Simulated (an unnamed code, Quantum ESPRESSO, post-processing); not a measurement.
# honeycomb BAs, layer by layer, part 3 of 7

Wanted: polarisability and band edges of honeycomb BAs, layer by layer.

Quantum ESPRESSO 7.5; plane-wave DFT, PBE, GBRV ultrasoft pseudopotentials; geometry by the unnamed code with PAW datasets.

So far. Step 3 (Self-consistent run, 1 layer: no field): The run needed 10 iterations to bring the estimated error under 1e-09 Ry. Step 6 (Potential by pp.x, 1 layer): The slope in the vacuum is 0.100 eV/Å for an applied 0.10 V/Å, as it should be.

**7. Bands along a path, 1 layer: no field**

The density is frozen and the levels are solved along a path.

n1.f0.bands.in

```
&control
  prefix = 'n1.f0.bands'
  outdir = './out'
  pseudo_dir = './pseudo'
  calculation = 'bands'
  tefield = .true.
  dipfield = .true.
/
&system
  ibrav = 0
  nat = 2
  ntyp = 2
  ecutwfc = 40
  ecutrho = 200
  occupations = 'smearing'
  smearing = 'fd'
  degauss = 0.004
  edir = 3
  emaxpos = 0.97
  eopreg = 0.04
  eamp = 0.0
  nbnd = 8
/
&electrons
  conv_thr = 1e-07
  mixing_beta = 0.4
  electron_maxstep = 120
  mixing_mode = 'local-TF'
/
ATOMIC_SPECIES
  As  74.9216  as_pbe_v1.uspp.F.UPF
  B   10.8100  b_pbe_v1.4.uspp.F.UPF
CELL_PARAMETERS angstrom
  3.38418207329929 -0.00000000000000 0.00000000000000
  -1.69209103664964 2.93078764650908 0.00000000000000
  0.00000000000000 0.00000000000000 17.00000000000000
ATOMIC_POSITIONS crystal
  As  0.666666666667 0.333333333333 0.500000040287
  B   0.333333333333 0.666666666667 0.499999959713
K_POINTS crystal_b
4
  0.0000000000 0.0000000000 0.0000000000 12
  0.5000000000 0.0000000000 0.0000000000 12
  0.3333333333 0.3333333333 0.0000000000 12
  0.0000000000 0.0000000000 0.0000000000 1
```

Command:

```bash
> cp -r out/n1.f0.save out/n1.f0.bands.save
> cp out/n1.f0.xml out/n1.f0.bands.xml
> OMP_NUM_THREADS=1 mpirun -n 4 pw.x -nk 4 -in n1.f0.bands.in > n1.f0.bands.out
```

The log of the run:

```text
[banner, memory and clock lines left out]
Program PWSCF v.7.5 starts

          URL

     Presently no symmetry can be used with electric field

     Atomic positions and unit cell read from directory:
     ./out/n1.f0.bands.save/

     G-vector sticks info

     bravais-lattice index     =            0
     lattice parameter (alat)  =       6.3952  a.u.
     unit-cell volume          =    1137.8463 (a.u.)^3
     number of atoms/cell      =            2
     number of atomic types    =            2
     number of electrons       =         8.00
     number of Kohn-Sham states=            8
     kinetic-energy cutoff     =      40.0000  Ry
     charge density cutoff     =     200.0000  Ry
     Exchange-correlation=  SLA  PW   PBX  PBC
                           (   1   4   3   4   0   0   0)

     celldm(1)=   6.395177  celldm(2)=   0.000000  celldm(3)=   0.000000
     celldm(4)=   0.000000  celldm(5)=   0.000000  celldm(6)=   0.000000

     crystal axes: (cart. coord. in units of alat)
               a(1) = (   1.000000  -0.000000   0.000000 )
               a(2) = (  -0.500000   0.866025   0.000000 )
               a(3) = (   0.000000   0.000000   5.023370 )

     reciprocal axes: (cart. coord. in units 2 pi/alat)
               b(1) = (  1.000000  0.577350 -0.000000 )
               b(2) = (  0.000000  1.154701 -0.000000 )
               b(3) = ( -0.000000 -0.000000  0.199070 )

     PseudoPot. # 1 for As read from file:
     ./pseudo/as_pbe_v1.uspp.F.UPF
     Pseudo is Ultrasoft + core correction, Zval =  5.0
     Generated by new atomic code, or converted to UPF format
     Using radial grid of  875 points,  6 beta functions with:
                l(1) =   0
                l(2) =   0
                l(3) =   1
                l(4) =   1
                l(5) =   2
                l(6) =   2
     Q(r) pseudized with  8 coefficients,  rinner =    1.300   1.300   1.300
                                                       1.300   1.300

     PseudoPot. # 2 for B  read from file:
     ./pseudo/b_pbe_v1.4.uspp.F.UPF
     Pseudo is Ultrasoft + core correction, Zval =  3.0
     Generated by new atomic code, or converted to UPF format
     Using radial grid of  781 points,  4 beta functions with:
                l(1) =   0
                l(2) =   0
                l(3) =   1
                l(4) =   1
     Q(r) pseudized with  8 coefficients,  rinner =    1.100   1.100   1.100

     atomic species   valence    mass     pseudopotential
     As                5.00    74.92160     As( 1.00)
     B                 3.00    10.81000     B ( 1.00)

     No symmetry found

   Cartesian axes

     site n.     atom                  positions (alat units)
         1        As     tau(   1) = (   0.5000000   0.2886751   2.5116854  )
         2        B      tau(   2) = (  -0.0000000   0.5773503   2.5116850  )

     number of k points=    37  Fermi-Dirac smearing, width (Ry)=  0.0040
                       cart. coord. in units 2pi/alat
        k(    1) = (   0.0000000   0.0000000   0.0000000), wk =   0.0540541
        k(    2) = (   0.0416667   0.0240563   0.0000000), wk =   0.0540541
        k(    3) = (   0.0833333   0.0481125   0.0000000), wk =   0.0540541
        k(    4) = (   0.1250000   0.0721688   0.0000000), wk =   0.0540541
        k(    5) = (   0.1666667   0.0962250   0.0000000), wk =   0.0540541
        k(    6) = (   0.2083333   0.1202813   0.0000000), wk =   0.0540541
        k(    7) = (   0.2500000   0.1443376   0.0000000), wk =   0.0540541
        k(    8) = (   0.2916667   0.1683938   0.0000000), wk =   0.0540541
        k(    9) = (   0.3333333   0.1924501   0.0000000), wk =   0.0540541
        k(   10) = (   0.3750000   0.2165064   0.0000000), wk =   0.0540541
        k(   11) = (   0.4166667   0.2405626   0.0000000), wk =   0.0540541
        k(   12) = (   0.4583333   0.2646189   0.0000000), wk =   0.0540541
        k(   13) = (   0.5000000   0.2886751   0.0000000), wk =   0.0540541
        k(   14) = (   0.4861111   0.3127314   0.0000000), wk =   0.0540541
        k(   15) = (   0.4722222   0.3367877   0.0000000), wk =   0.0540541
        k(   16) = (   0.4583333   0.3608439   0.0000000), wk =   0.0540541
        k(   17) = (   0.4444444   0.3849002   0.0000000), wk =   0.0540541
        k(   18) = (   0.4305556   0.4089564   0.0000000), wk =   0.0540541
        k(   19) = (   0.4166667   0.4330127   0.0000000), wk =   0.0540541
        k(   20) = (   0.4027778   0.4570690   0.0000000), wk =   0.0540541
        k(   21) = (   0.3888889   0.4811252   0.0000000), wk =   0.0540541
        k(   22) = (   0.3750000   0.5051815   0.0000000), wk =   0.0540541
        k(   23) = (   0.3611111   0.5292377   0.0000000), wk =   0.0540541
        k(   24) = (   0.3472222   0.5532940   0.0000000), wk =   0.0540541
        k(   25) = (   0.3333333   0.5773503   0.0000000), wk =   0.0540541
        k(   26) = (   0.3055556   0.5292377   0.0000000), wk =   0.0540541
        k(   27) = (   0.2777778   0.4811252   0.0000000), wk =   0.0540541
        k(   28) = (   0.2500000   0.4330127   0.0000000), wk =   0.0540541
        k(   29) = (   0.2222222   0.3849002   0.0000000), wk =   0.0540541
        k(   30) = (   0.1944444   0.3367877   0.0000000), wk =   0.0540541
        k(   31) = (   0.1666667   0.2886751   0.0000000), wk =   0.0540541
        k(   32) = (   0.1388889   0.2405626   0.0000000), wk =   0.0540541
        k(   33) = (   0.1111111   0.1924501   0.0000000), wk =   0.0540541
        k(   34) = (   0.0833333   0.1443376   0.0000000), wk =   0.0540541
        k(   35) = (   0.0555556   0.0962250   0.0000000), wk =   0.0540541
        k(   36) = (   0.0277778   0.0481125   0.0000000), wk =   0.0540541
        k(   37) = (   0.0000000   0.0000000   0.0000000), wk =   0.0540541

     Dense  grid:    54295 G-vectors     FFT dimensions: (  30,  30, 150)

     Smooth grid:    38847 G-vectors     FFT dimensions: (  25,  25, 135)

     The potential is recalculated from file :
     ./out/n1.f0.bands.save/charge-density

     negative rho (up, down):  1.923E-04 0.000E+00

     Adding external electric field

     Computed dipole along edir(3) :
        Dipole                0.0000 Ry au,          0.0000 Debye
        Dipole field          0.0000 Ry au,

        Potential amp.       -0.0000 Ry
        Total length         30.8403 bohr

     Starting wfcs are    8 randomized atomic wfcs

     Band Structure Calculation
     Davidson diagonalization with overlap

     ethr =  1.25E-09,  avg # of iterations = 55.5

     End of band structure calculation

          k = 0.0000 0.0000 0.0000 (  4889 PWs)   bands (ev):

   -16.5965  -6.6859  -4.3265  -4.3265   0.8466   1.0563   1.9317   2.0405

          k = 0.0417 0.0241 0.0000 (  4881 PWs)   bands (ev):

   -16.5725  -6.6587  -4.4982  -4.3817   0.8825   1.1222   1.9610   2.0852

          k = 0.0833 0.0481 0.0000 (  4877 PWs)   bands (ev):

   -16.5004  -6.5774  -4.9580  -4.5351   0.9721   1.1915   2.0485   2.3105

          k = 0.1250 0.0722 0.0000 (  4897 PWs)   bands (ev):

   -16.3811  -6.4423  -5.5984  -4.7581   1.0405   1.1817   2.1929   2.5347

          k = 0.1667 0.0962 0.0000 (  4875 PWs)   bands (ev):

   -16.2156  -6.3317  -6.2546  -5.0184   0.8796   1.3568   2.3876   2.7499

          k = 0.2083 0.1203 0.0000 (  4887 PWs)   bands (ev):

   -16.0059  -7.1017  -6.0159  -5.2889   0.6575   1.6169   2.5118   2.8342

          k = 0.2500 0.1443 0.0000 (  4881 PWs)   bands (ev):

   -15.7551  -7.8729  -5.7288  -5.5496   0.4329   1.9373   1.9414   3.0296

          k = 0.2917 0.1684 0.0000 (  4885 PWs)   bands (ev):

   -15.4685  -8.6206  -5.7863  -5.3974   0.2262   1.2383   2.3153   3.3978

          k = 0.3333 0.1925 0.0000 (  4879 PWs)   bands (ev):

   -15.1551  -9.3234  -5.9897  -5.0292   0.0482   0.5385   2.7492   3.8288

          k = 0.3750 0.2165 0.0000 (  4869 PWs)   bands (ev):

   -14.8310  -9.9569  -6.1532  -4.6378  -0.1240  -0.0948   3.2360   4.3131

          k = 0.4167 0.2406 0.0000 (  4855 PWs)   bands (ev):

   -14.5261 -10.4861  -6.2726  -4.2519  -0.7099  -0.1991   3.7698   4.8414

          k = 0.4583 0.2646 0.0000 (  4834 PWs)   bands (ev):

   -14.2928 -10.8551  -6.3453  -3.9348  -1.1493  -0.2624   4.3294   5.3904

          k = 0.5000 0.2887 0.0000 (  4850 PWs)   bands (ev):

   -14.2022 -10.9912  -6.3697  -3.8024  -1.3229  -0.2836   4.7219   5.3264

          k = 0.4861 0.3127 0.0000 (  4842 PWs)   bands (ev):

   -14.1962 -10.9859  -6.4202  -3.7932  -1.3252  -0.2143   4.7290   5.3352

          k = 0.4722 0.3368 0.0000 (  4842 PWs)   bands (ev):

   -14.1782 -10.9703  -6.5643  -3.7655  -1.3328  -0.0141   4.7503   5.3616

          k = 0.4583 0.3608 0.0000 (  4846 PWs)   bands (ev):

   -14.1488 -10.9449  -6.7830  -3.7194  -1.3469   0.2982   4.7853   5.4053

          k = 0.4444 0.3849 0.0000 (  4840 PWs)   bands (ev):

   -14.1087 -10.9108  -7.0528  -3.6552  -1.3696   0.6987   4.8329   5.1891

          k = 0.4306 0.4090 0.0000 (  4848 PWs)   bands (ev):

   -14.0591 -10.8696  -7.3510  -3.5733  -1.4040   1.1643   4.8922   4.8932

          k = 0.4167 0.4330 0.0000 (  4836 PWs)   bands (ev):

   -14.0015 -10.8239  -7.6576  -3.4741  -1.4533   1.6734   4.5950   4.9617

          k = 0.4028 0.4571 0.0000 (  4824 PWs)   bands (ev):

   -13.9386 -10.7772  -7.9550  -3.3588  -1.5209   2.2042   4.3185   5.0412

          k = 0.3889 0.4811 0.0000 (  4820 PWs)   bands (ev):

   -13.8734 -10.7342  -8.2265  -3.2290  -1.6090   2.7305   4.0798   5.1335

          k = 0.3750 0.5052 0.0000 (  4838 PWs)   bands (ev):

   -13.8106 -10.7004  -8.4560  -3.0884  -1.7173   3.2139   3.8892   5.2497

          k = 0.3611 0.5292 0.0000 (  4854 PWs)   bands (ev):

   -13.7560 -10.6805  -8.6286  -2.9449  -1.8393   3.5981   3.7525   5.4098

          k = 0.3472 0.5533 0.0000 (  4868 PWs)   bands (ev):

   -13.7170 -10.6750  -8.7335  -2.8192  -1.9540   3.6716   3.8276   5.6029

          k = 0.3333 0.5774 0.0000 (  4884 PWs)   bands (ev):

   -13.7022 -10.6763  -8.7677  -2.7615  -2.0089   3.6454   3.8958   5.7042

          k = 0.3056 0.5292 0.0000 (  4846 PWs)   bands (ev):

   -13.7747 -10.6364  -8.6510  -2.9992  -1.7735   3.7194   3.7398   5.3457

          k = 0.2778 0.4811 0.0000 (  4838 PWs)   bands (ev):

   -13.9988 -10.4491  -8.3596  -3.4692  -1.2857   3.3582   3.9823   4.6833

          k = 0.2500 0.4330 0.0000 (  4854 PWs)   bands (ev):

   -14.3361 -10.0875  -7.9597  -3.9884  -0.6956   2.9450   4.0013   4.2538

          k = 0.2222 0.3849 0.0000 (  4862 PWs)   bands (ev):

   -14.7250  -9.5807  -7.4898  -4.5017  -0.0368   2.5364   3.3651   4.1347

          k = 0.1944 0.3368 0.0000 (  4873 PWs)   bands (ev):

   -15.1183  -8.9624  -6.9756  -4.9834   0.6749   2.1623   2.7937   3.6586

          k = 0.1667 0.2887 0.0000 (  4865 PWs)   bands (ev):

   -15.4870  -8.2589  -6.4393  -5.4182   1.4226   1.8413   2.2945   3.2451

          k = 0.1389 0.2406 0.0000 (  4883 PWs)   bands (ev):

   -15.8144  -7.4920  -5.9051  -5.7967   1.5843   1.8730   2.1743   2.8941

          k = 0.1111 0.1925 0.0000 (  4893 PWs)   bands (ev):

   -16.0907  -6.6858  -6.1125  -5.4016   1.3869   1.5420   2.5193   2.6042

          k = 0.0833 0.1443 0.0000 (  4889 PWs)   bands (ev):

   -16.3099  -6.3616  -5.8761  -4.9616   1.1949   1.3503   2.2784   2.3732

          k = 0.0556 0.0962 0.0000 (  4883 PWs)   bands (ev):

   -16.4685  -6.5413  -5.1259  -4.6187   1.0141   1.2564   2.0872   2.1992

          k = 0.0278 0.0481 0.0000 (  4879 PWs)   bands (ev):

   -16.5644  -6.6497  -4.5518  -4.4010   0.8936   1.1410   1.9707   2.0838

          k = 0.0000 0.0000 0.0000 (  4889 PWs)   bands (ev):

   -16.5965  -6.6859  -4.3265  -4.3265   0.8466   1.0563   1.9317   2.0405

     XML data file, pseudopotentials, collected wavefunctions

```

Hardware: 4 MPI ranks of Arm Neoverse V1, shared host.

This step gave:

- dipole along the normal: 0 e·Å
- valence top, on the run's zero: -2.761 eV
- conduction bottom, on the run's zero: -2.009 eV

Band numbers count within the set of bands kept for display. Electronic bands along the path, in eV, zero at the highest filled level of the SCF mesh; v1 is the highest filled band, c1 the lowest empty one:

| point | v3 | v2 | v1 | c1 | c2 | c3 | c4 |
| --- | --- | --- | --- | --- | --- | --- | --- |
| Γ | -3.92 | -1.57 | -1.57 | 3.61 | 3.82 | 4.69 | 4.80 |
| halfway | -5.11 | -2.97 | -2.79 | 3.19 | 4.70 | 4.70 | 5.79 |
| M | -8.23 | -3.61 | -1.04 | 1.44 | 2.48 | 7.48 | 8.09 |
| halfway | -8.06 | -4.90 | -0.71 | 1.31 | 4.43 | 7.36 | 7.72 |
| K | -7.91 | -6.01 | 0.00 | 0.75 | 6.41 | 6.66 | 8.47 |
| halfway | -5.50 | -3.68 | -2.66 | 4.18 | 4.60 | 5.06 | 6.01 |
| Γ | -3.92 | -1.57 | -1.57 | 3.61 | 3.82 | 4.69 | 4.80 |

The electronic bands as a text plot (rows in eV, shown from -8.0 to 4.8 only):

```
    4.5 |+++     +++               +                ++++++    +++
    4.0 |++++++++   ++            +                 ++  +++++++++
    3.5 |++++  +++    ++         +                ++          +++
    2.9 |         ++++++       ++               ++
    2.4 |               +++++++
    1.9 |                ++++                 ++
    1.3 |                    +++++++++      ++
    0.8 |                             ++++++
    0.3 |
   -0.3 |                            *******
   -0.8 |                    ********       **
   -1.3 |*               ****                 **                *
   -1.9 | *****         *                       **          ****
   -2.4 |   *  ***  ****                          ****  ******
   -2.9 |    **   ****                                **  **
   -3.5 |    *****    *********                     **  ****
   -4.0 |****                  **                 **    **  *****
   -4.5 |        *               **             **    **
   -5.1 |         **               **         **
   -5.6 |           **               **     **      **
   -6.1 |                              *****      **
   -6.7 |             **                        **
   -7.2 |               *                     **
   -7.7 |                **          *********
         Γ                   M           K                      Γ
```

Along this path the valence top lies at K and the conduction bottom at K.

**8. Polarisability from the dipole between 0 and 0.1 V/A, 1 layer**

Read from the output:

```
change of slope in the vacuum : 0.10000 eV/Å
polarisability a cell         : 2.201 Å³
sheet polarisability 4πα/A    : 2.788 Å
```

The change of the potential energy, second field less first by z:

| z (Å) | change of the potential energy, second field less first (eV) |
| --- | --- |
| 0.0 | -0.355 |
| 0.5 | -0.660 |
| 1.0 | -0.610 |
| 1.5 | -0.560 |
| 2.0 | -0.510 |
| 2.5 | -0.460 |
| 3.0 | -0.410 |
| 3.5 | -0.360 |
| 4.0 | -0.310 |
| 4.5 | -0.260 |
| 5.0 | -0.210 |
| 5.5 | -0.161 |
| 6.0 | -0.113 |
| 6.5 | -0.0682 |
| 7.0 | -0.0320 |
| 7.5 | -0.0106 |
| 8.0 | -0.00386 |
| 8.5 | 0 |
| 9.0 | 0.00385 |
| 9.5 | 0.0108 |
| 10.0 | 0.0325 |
| 10.5 | 0.0691 |
| 11.0 | 0.114 |
| 11.5 | 0.162 |
| 12.0 | 0.211 |
| 12.5 | 0.261 |
| 13.0 | 0.311 |
| 13.5 | 0.361 |
| 14.0 | 0.411 |
| 14.5 | 0.461 |
| 15.0 | 0.511 |
| 15.5 | 0.561 |
| 16.0 | 0.611 |
| 16.5 | 0.592 |

[end of part 3 of 7]

[Logs are printed without paths, hosts, clocks, repeated set-up lines and the standing remarks that a program may print on its own settings, such as how far it seeks lower states.]

[Hosts, paths, dates, database ids (printed as entryN), source tags and the programs' standing remarks are cut or masked in the printed files.]

[Maps of the electrostatic potential energy from the unnamed code leave out the sawtooth potential of an applied field or a dipole correction, so their vacuum need not be flat; planar profiles and work functions include it.]
